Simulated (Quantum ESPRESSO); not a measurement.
Records of electronic-structure calculations.

```cif
data_w15n
_symmetry_space_group_name_H-M 'P 1'
_symmetry_Int_Tables_number 1
_cell_length_a 7.5000
_cell_length_b 7.5000
_cell_length_c 33.7500
_cell_angle_alpha 90.000
_cell_angle_beta 90.000
_cell_angle_gamma 90.000
_cell_volume 1898.44
loop_
_atom_site_label
_atom_site_type_symbol
_atom_site_fract_x
_atom_site_fract_y
_atom_site_fract_z
_atom_site_occupancy
W1 W 0.50000 0.50000 0.00000 1
W2 W 0.50000 0.50000 0.06667 1
W3 W 0.50000 0.50000 0.13333 1
W4 W 0.50000 0.50000 0.20000 1
W5 W 0.50000 0.50000 0.26667 1
W6 W 0.50000 0.50000 0.33333 1
W7 W 0.50000 0.50000 0.40000 1
W8 W 0.50000 0.50000 0.46667 1
N9 N 0.71651 0.50000 0.46667 1
W10 W 0.50000 0.50000 0.53333 1
W11 W 0.50000 0.50000 0.60000 1
W12 W 0.50000 0.50000 0.66667 1
W13 W 0.50000 0.50000 0.73333 1
W14 W 0.50000 0.50000 0.80000 1
W15 W 0.50000 0.50000 0.86667 1
W16 W 0.50000 0.50000 0.93333 1
_calc_subject 'W chain with a N atom on top of one atom: ballistic transmission'
_calc_method 'plane-wave DFT, PBE, JTH PAW pseudopotentials (and 1 further level or step)'
_calc_program 'Quantum ESPRESSO 7.5'
_calc_settings_of_one_run 'cutoff 45 Ry, smearing, Marzari-Vanderbilt smearing, smearing width 0.01 Ry, SCF threshold 1.00e-7 Ry, jth-pbe-2.0 potentials, 1×1×3 k-mesh, mpi ranks 4, pools 1, omp threads 1'
_calc_cost '4 runs, 2 h in all on 4 MPI ranks of Arm Neoverse V1, shared host (the runs of this entry)'
_calc_notes 'This run has no spin polarisation although its electron count is odd. The geometry is as built, not relaxed, and the leads are short. The chain ran without spin polarisation; chains of d metals can be magnetic. Spin-orbit coupling is left out; depending on the atoms that carry the levels of interest, it can split and shift them by tenths of an eV to an eV or more.'
_calc_conductance_from_t_at_the_fermi_level_a_cell '3.55 G₀'
_calc_lead_channels_per_spin '6.00'
```

[Logs are printed without paths, hosts, clocks, repeated set-up lines and the standing remarks that a program may print on its own settings, such as how far it seeks lower states.]

[Hosts, paths, dates, database ids (printed as entryN), source tags and the programs' standing remarks are cut or masked in the printed files.]

[Maps of the electrostatic potential energy from the unnamed code leave out the sawtooth potential of an applied field or a dipole correction, so their vacuum need not be flat; planar profiles and work functions include it.]
